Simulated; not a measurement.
**Al(100) + 1 ML Se (top) / vacuum / Al(100): current against voltage**

Does a monolayer on one electrode make the current depend on the sign of the bias? Case: Al(100) + 1 ML Se (top) / vacuum / Al(100).

Program: an electronic-structure code. Level of theory: plane-wave DFT, PBE, PAW files; relaxation of a short slab with its outermost layers held, in the first sound run; inputs show where later runs differ. Results are calculated unless marked as measured.

**1. Starting point**

The cell holds 9 atoms: 8 Al and 1 Se. Its edges and angles: a = 2.862 Å, b = 2.862 Å, c = 34.245 Å, α = 90.0°, β = 90.0°, γ = 90.0°. It derives from Al. Vacuum lies along c.

**2. Relaxation of a short slab**

The distances at the junction aren't known in advance. A short slab of four layers a side finds them cheaply; its lowest layers are held, and so are the top ones, which fixes the distance between the electrodes.

d

Input file input.yaml:

```yaml
crystal:
  lattice:
    - [2.862347037, 0.0, 0.0]
    - [0.0, 2.862347037, 0.0]
    - [0.0, 0.0, 34.2450835185]
  atoms:
    - { symbol: Al, position: [0.5, 0.5, 0.1752076323] }
    - { symbol: Al, position: [0.0, 0.0, 0.2343105689] }
    - { symbol: Al, position: [0.5, 0.5, 0.2934135055] }
    - { symbol: Al, position: [0.0, 0.0, 0.3525164421] }
    - { symbol: Se, position: [0.0, 0.0, 0.4284740176] }
    - { symbol: Al, position: [0.0, 0.0, 0.5598797418] }
    - { symbol: Al, position: [0.5, 0.5, 0.6189826784] }
    - { symbol: Al, position: [0.0, 0.0, 0.678085615] }
    - { symbol: Al, position: [0.5, 0.5, 0.7371885516] }
kpoints:
  mp_grid: { grid: [9, 9, 1] }
hamiltonian:
  xc: pbe
scf:
  occupations: { method: fermi_dirac, width: 0.1 }
relax:
  f_tol: 0.03
  max_steps: 80
  constraints: [{ sites: [0, 1, 8, 7] }]
output:
  write_potential: true
  write_density: true
  volumetric_format: npy
```

Run with:

```console
> dft run input.yaml --threads 8 --pin off --max-ram 14336MiB --backend cpu --events-out ev --progress --plain --runs-dir out
```

Numbers of over 12 decimals in the logs are rounded to 6 here.

What it wrote:

```text
Engine: dft, aarch64-unknown-linux-gnu
Pseudopotentials: kind: paw
Pseudopotential: Al, paw, valence charge 3, recommended cutoff 420 eV (normal), Al.paw
Pseudopotential: Se, paw, valence charge 16, recommended cutoff 420 eV (normal), Se.paw
Functional definition: PBE
  parameter kappa = 0.804
  parameter beta = 0.066725
  exchange = pbe_x(kappa = kappa, mu = beta*pi^2/3)
  correlation = pbe_c(beta = beta)
Crystal: 9 atoms, lattice volume = 280.571 Å³
Basis set: ecut = 420 eV, 5487 PW (Γ), exchange–correlation on 40×40×480 points (8 copies of the dense FFT grid, shifted against one another)
Bands: 29, of which v1, the nominal top of the filled ones, is band 20 counted from 1 (19 counted from 0)
Symmetry: 8 space group operations
Space group: P4mm (ITA 99), of the structure as read, at distance tolerance 6.5e-5 Å
k-points: 15 of 81
Non-local potential: Al, projectors of the file, l = 0: 2, l = 1: 2, l = 2: 1
Non-local potential: Se, projectors of the file, l = 0: 2, l = 1: 2, l = 2: 3, l = 3: 1
PAW form: soft (Blöchl's): semilocal exchange-correlation on the pseudo side does not see the compensation charge
PAW one-centre angular grid: Al, 110 points (default); XC on 64 Gauss nodes
PAW one-centre angular grid: Se, 590 points (default); XC on 64 Gauss nodes
Initial density: superposition of atomic densities (neutral atoms: chi_scale 0, normalization atom), corrected by the library's trained network
Initial wavefunctions: pseudopotential atomic-orbital guess
Functional: x = pbe(κ = 0.804, μ = 0.219515), c = pbe(β = 0.066725)
SCF iter   1: F=—  HF=-9767.802526 eV  |F-HF|=—  |Δ(HF+E_count)|=         —  Δρ=5.44e-3  dr2=1.53e1  ethr=1.77e-3  ⟨swp⟩=8.9  Hψ=2569  notcnv=0  defer=1
preconditioner: auto → LDOS  [metal: Δε(μ)=0.035 eV  Ē_g=6.749 eV  σ=0.100 eV  W_gap=0.09  n_scr=20 (ndim 8)  ℏωp=12.1 eV  f_vac=0.316  D(μ)=4.02/eV (n_scr^D=16)  β→1.0]
SCF iter   2: F=—  HF=-9767.667366 eV  |F-HF|=—  |Δ(HF+E_count)|=   1.35e-1  Δρ=1.20e-3  dr2=3.05e-1  ethr=1.77e-3  ⟨swp⟩=1.8  Hψ=599  notcnv=0  defer=4
SCF iter   3: F=—  HF=-9767.664346 eV  |F-HF|=—  |Δ(HF+E_count)|=   3.02e-3  Δρ=3.13e-4  dr2=5.44e-3  ethr=7.62e-4  ⟨swp⟩=1.7  Hψ=470  notcnv=0  defer=5
SCF iter   4: F=—  HF=-9767.664532 eV  |F-HF|=—  |Δ(HF+E_count)|=   1.86e-4  Δρ=1.05e-4  dr2=1.74e-4  ethr=1.36e-5  ⟨swp⟩=1.8  Hψ=502  notcnv=0  defer=4
SCF iter   5: F=—  HF=-9767.664520 eV  |F-HF|=—  |Δ(HF+E_count)|=   1.24e-5  Δρ=4.39e-5  dr2=3.86e-5  ethr=4.36e-7  ⟨swp⟩=2.1  Hψ=653  notcnv=0  defer=4
SCF iter   6: F=-9767.664515 eV  HF=-9767.664518 eV  |F-HF|=2.41e-6  |Δ(HF+E_count)|=   2.24e-6  Δρ=1.14e-5  dr2=2.97e-6  ethr=5.63e-8  ⟨swp⟩=12.8  Hψ=4133  notcnv=0
SCF 1 converged in 6 iterations: F = -9767.664515 eV  dr2 = 2.97e-6
  greatest PAW one-centre occupation: 1.000 electrons in one spin orbital (limit 2), on the Se atom at site 4 (counted from 0), in its partial waves of l = 2
relax step   1: F+E_penalty+E_count = -9767.66451520 eV  Δ(F+E_penalty+E_count) = +0.000e0 eV  max|allowed force component| = 3.793e-1 eV/Å  Δτ_max = 0.0000 Å  (6 SCF iters, dr2 threshold 2.25e-5 eV, accepted)
Initial density: handed on by an earlier stage of this run
Initial wavefunctions: those handed on with the density
iter 1 solved again at ethr=9.75e-4 eV; its pass at ethr=3.10e-3 eV (dr2=3.90e-1 eV) is discarded
SCF iter   1: F=—  HF=-9767.751061 eV  |F-HF|=—  |Δ(HF+E_count)|=         —  Δρ=3.28e-3  dr2=3.87e-1  ethr=9.75e-4  ⟨swp⟩=1.1  Hψ=1890  notcnv=0  defer=5
preconditioner: auto → LDOS  [metal: Δε(μ)=0.050 eV  Ē_g=6.710 eV  σ=0.100 eV  W_gap=0.12  n_scr=20 (ndim 8)  ℏωp=12.1 eV  f_vac=0.311  D(μ)=4.09/eV (n_scr^D=16)  β→1.0]
SCF iter   2: F=—  HF=-9767.724064 eV  |F-HF|=—  |Δ(HF+E_count)|=   2.70e-2  Δρ=9.21e-4  dr2=1.96e-2  ethr=9.67e-4  ⟨swp⟩=2.1  Hψ=517  notcnv=0  defer=5
SCF iter   3: F=—  HF=-9767.722765 eV  |F-HF|=—  |Δ(HF+E_count)|=   1.30e-3  Δρ=2.75e-4  dr2=2.37e-3  ethr=4.91e-5  ⟨swp⟩=2.0  Hψ=581  notcnv=0  defer=5
SCF iter   4: F=—  HF=-9767.723089 eV  |F-HF|=—  |Δ(HF+E_count)|=   3.24e-4  Δρ=1.74e-4  dr2=4.11e-4  ethr=5.94e-6  ⟨swp⟩=2.1  Hψ=589  notcnv=0  defer=6
SCF iter   5: F=—  HF=-9767.723034 eV  |F-HF|=—  |Δ(HF+E_count)|=   5.48e-5  Δρ=3.93e-5  dr2=1.24e-5  ethr=1.03e-6  ⟨swp⟩=1.9  Hψ=579  notcnv=0  defer=6
SCF iter   6: F=-9767.723035 eV  HF=-9767.723035 eV  |F-HF|=1.77e-7  |Δ(HF+E_count)|=   9.16e-7  Δρ=7.95e-6  dr2=4.89e-7  ethr=2.25e-8  ⟨swp⟩=11.7  Hψ=3883  notcnv=0
SCF 2 converged in 6 iterations: F = -9767.723035 eV  dr2 = 4.89e-7
relax step   2: F+E_penalty+E_count = -9767.72303461 eV  Δ(F+E_penalty+E_count) = -5.852e-2 eV  max|allowed force component| = 7.135e-2 eV/Å  Δτ_max = 0.1666 Å  (6 SCF iters, dr2 threshold 8.99e-6 eV, accepted)
iter 1 solved again at ethr=1.00e-3 eV; its pass at ethr=3.10e-3 eV (dr2=4.02e-1 eV) is discarded
SCF iter   1: F=—  HF=-9767.739123 eV  |F-HF|=—  |Δ(HF+E_count)|=         —  Δρ=1.81e-3  dr2=3.88e-1  ethr=1.00e-3  ⟨swp⟩=1.0  Hψ=1775  notcnv=0  defer=6
preconditioner: auto → LDOS  [metal: Δε(μ)=0.086 eV  Ē_g=6.712 eV  σ=0.100 eV  W_gap=0.21  n_scr=20 (ndim 8)  ℏωp=12.1 eV  f_vac=0.310  D(μ)=3.64/eV (n_scr^D=16)  β→1.0]
SCF iter   2: F=—  HF=-9767.728971 eV  |F-HF|=—  |Δ(HF+E_count)|=   1.02e-2  Δρ=4.07e-4  dr2=6.44e-3  ethr=9.70e-4  ⟨swp⟩=1.3  Hψ=444  notcnv=0  defer=6
SCF iter   3: F=—  HF=-9767.728444 eV  |F-HF|=—  |Δ(HF+E_count)|=   5.27e-4  Δρ=1.04e-4  dr2=2.26e-4  ethr=1.61e-5  ⟨swp⟩=2.1  Hψ=608  notcnv=0  defer=6
SCF iter   4: F=—  HF=-9767.728442 eV  |F-HF|=—  |Δ(HF+E_count)|=   1.33e-6  Δρ=4.06e-5  dr2=2.33e-5  ethr=5.65e-7  ⟨swp⟩=2.2  Hψ=616  notcnv=0  defer=6
SCF iter   5: F=—  HF=-9767.728870 eV  |F-HF|=—  |Δ(HF+E_count)|=   4.28e-4  Δρ=1.17e-5  dr2=1.86e-6  ethr=5.83e-8  ⟨swp⟩=2.1  Hψ=624  notcnv=0  defer=6
SCF iter   6: F=-9767.728871 eV  HF=-9767.728871 eV  |F-HF|=2.43e-8  |Δ(HF+E_count)|=   2.48e-7  Δρ=3.07e-6  dr2=4.86e-8  ethr=2.50e-10  ⟨swp⟩=9.4  Hψ=3256  notcnv=0
SCF 3 converged in 6 iterations: F = -9767.728871 eV  dr2 = 4.86e-8
relax step   3: F+E_penalty+E_count = -9767.72887074 eV  Δ(F+E_penalty+E_count) = -5.836e-3 eV  max|allowed force component| = 5.449e-2 eV/Å  Δτ_max = 0.1278 Å  (6 SCF iters, accepted)
SCF iter   1: F=—  HF=-9767.729380 eV  |F-HF|=—  |Δ(HF+E_count)|=         —  Δρ=4.20e-4  dr2=1.73e-2  ethr=4.72e-4  ⟨swp⟩=2.1  Hψ=898  notcnv=0  defer=6
preconditioner: auto → LDOS  [metal: Δε(μ)=0.082 eV  Ē_g=6.713 eV  σ=0.100 eV  W_gap=0.20  n_scr=20 (ndim 8)  ℏωp=12.1 eV  f_vac=0.311  D(μ)=4.00/eV (n_scr^D=16)  β→1.0]
SCF iter   2: F=—  HF=-9767.729033 eV  |F-HF|=—  |Δ(HF+E_count)|=   3.48e-4  Δρ=8.58e-5  dr2=7.67e-5  ethr=4.32e-5  ⟨swp⟩=1.0  Hψ=555  notcnv=0  defer=6
SCF iter   3: F=—  HF=-9767.729396 eV  |F-HF|=—  |Δ(HF+E_count)|=   3.64e-4  Δρ=1.98e-5  dr2=1.08e-5  ethr=1.92e-7  ⟨swp⟩=2.3  Hψ=670  notcnv=0  defer=6
SCF iter   4: F=—  HF=-9767.729397 eV  |F-HF|=—  |Δ(HF+E_count)|=   3.48e-7  Δρ=6.03e-6  dr2=5.47e-7  ethr=2.71e-8  ⟨swp⟩=2.1  Hψ=514  notcnv=0  defer=6
SCF iter   5: F=-9767.729397 eV  HF=-9767.729397 eV  |F-HF|=1.51e-8  |Δ(HF+E_count)|=   8.20e-8  Δρ=1.83e-6  dr2=3.23e-8  ethr=2.50e-10  ⟨swp⟩=10.5  Hψ=3129  notcnv=0
SCF 4 converged in 5 iterations: F = -9767.729397 eV  dr2 = 3.23e-8
relax step   4: F+E_penalty+E_count = -9767.72939682 eV  Δ(F+E_penalty+E_count) = -5.261e-4 eV  max|allowed force component| = 1.039e-2 eV/Å  Δτ_max = 0.0265 Å  (5 SCF iters, accepted)
NSCF: frozen V_eff on 15 k-points
the search or the solves at the SCF's close seem to have found levels that the self-consistency loop had missed (the run counts 2). By its estimate they hold under 1e-12 electrons; where the run keeps them, the occupations were computed again with them
WARN: The output density's exchange-correlation potential varies sharply where the density is thin. Do not read a vacuum level from v_tot or v_xc, or from such a field of the output density. On a cell that repeats whose density bears no net charge and no dipole along the vacuum's axis use v_es (v_loc + v_h of the components); under efield.dipole_correction with no amplitude use v_es + v_field, which holds any externa [...]
SCF converged after 5 iterations
Free energy (F): -9767.729397 eV
Harris-Foulkes:  -9767.729397 eV  (|F-HF|=1.51e-8)
Internal energy: -9767.597142 eV  (E = F + TS)
E sigma→0 (E₀):  -9767.663269 eV
Entropy (-TS):   -0.132255 eV (-14.695 meV/atom)
Fermi energy:    2.685211 eV
--- Per-component energies (eV) ---
  E_band       = -516.778405
  E_kinetic    = 288.629049
  E_local      = -26068.249989  (includes V_loc(G=0)·N_el)
  E_nonlocal   = -511.306677
  E_hartree    = 12953.321670
  E_xc         = -415.724625
  E_vxc        = -321.310991  (∫ρ·V_xc dr)
  E_paw        = -5650.008610  (= ΣΔE_a)
  E_vpaw       = 188.824396  (= ΣTr[D̂ρ^β])
  E_aug_tail   = -0.000609  (compensation charges beyond the density's cutoff)
  E_ewald      = 9635.742649
  E_smearing   = -0.132255  (= −TS)
  E_closure    = -0.000000  (closes the sum)
  Σ components = -9767.729397   (vs F -9767.729397, Δ=0.00e0)
--- Forces (eV/Å), atoms counted from 1 ---
  atom   1  Al    -0.00000000     0.00000000    -0.06390653
  atom   2  Al     0.00000000     0.00000000     0.09852186
  atom   3  Al    -0.00000000     0.00000000    -0.00065610
  atom   4  Al     0.00000000     0.00000000    -0.00754183
  atom   5  Se    -0.00000000     0.00000000     0.01038912
  atom   6  Al     0.00000000     0.00000000    -0.00483454
  atom   7  Al     0.00000000     0.00000000    -0.00510385
  atom   8  Al     0.00000000     0.00000000    -0.27680704
  atom   9  Al     0.00000000     0.00000000     0.24990732
  max |Σ_I F_I| component: 3.16e-5 eV/Å
--- Band table (eV; the first three rows and the last of 15) ---
  k-point 0: bands = [... 16 lower, 2.1054, 3.8613, 4.3392, 4.3392, 5.1522, 6.2485, 6.9640, 7.2744, ... 5 higher]
  k-point 1: bands = [... 16 lower, 2.2542, 2.8728, 4.0595, 4.4663, 5.3141, 5.5777, 5.8057, 6.4271, ... 5 higher]
  k-point 2: bands = [... 16 lower, 1.3938, 2.4873, 2.7793, 2.9547, 3.7155, 3.8819, 4.6786, 4.8123, ... 5 higher]
  k-point 14: bands = [... 16 lower, 1.6158, 1.6810, 1.8980, 2.3693, 2.4180, 2.9780, 3.0210, 3.0905, ... 5 higher]
--- Relaxed structure (4 steps of the walk, 4 accepted, 0 SCFs on fresh bases) ---
  F+E_penalty+E_count = -9767.72939682 eV   max|allowed force component| = 1.039e-2 eV/Å
  atoms:
    - { symbol: Al, position: [0.5, 0.5, 0.1752076323] }
    - { symbol: Al, position: [0.0, 0.0, 0.2343105689] }
    - { symbol: Al, position: [0.5, 0.5, 0.295588] }
    - { symbol: Al, position: [0, 0.0, 0.352336] }
    - { symbol: Se, position: [0, 0.0, 0.425288] }
    - { symbol: Al, position: [0, 0.0, 0.552059] }
    - { symbol: Al, position: [0.5, 0.5, 0.613772] }
    - { symbol: Al, position: [0.0, 0.0, 0.678086] }
    - { symbol: Al, position: [0.5, 0.5, 0.7371885516] }
```

It took 8 s on 8 threads of Arm Neoverse V1, shared host; peak memory 0.74 GiB.

Step by step:

```
step  energy less that of the first step (eV)  largest force component (eV/Å)
   1                                   0.0000                          0.3793
   2                                  -0.0585                          0.0713
   3                                  -0.0644                          0.0545
   4                                  -0.0649                          0.0104
```

Forces are held to the 8 operations that the run works with; a distortion that breaks them can't arise in this run.

The atoms that moved most (Å):

| atom | dx | dy | dz | length |
| --- | --- | --- | --- | --- |
| Al6 | 0.000 | 0.000 | -0.268 | 0.268 |
| Al7 | 0.000 | 0.000 | -0.178 | 0.178 |
| Se5 | 0.000 | 0.000 | -0.109 | 0.109 |
| Al3 | 0.000 | 0.000 | 0.074 | 0.074 |
| Al4 | 0.000 | 0.000 | -0.006 | 0.006 |

Numbers from this step:

* free energy: -9767.7294 eV
* energy at zero smearing: -9767.6633 eV
* Fermi energy: 2.685 eV

The largest force component on a free atom ends at 0.010 eV/Å, under the tolerance of 0.03, after 4 steps.

(Part 1 of 2 ends here.)

[Logs are printed without paths, hosts, clocks, repeated set-up lines and the standing remarks that a program may print on its own settings, such as how far it seeks lower states.]

[Hosts, paths, dates, database ids (printed as entryN), source tags and the programs' standing remarks are cut or masked in the printed files.]
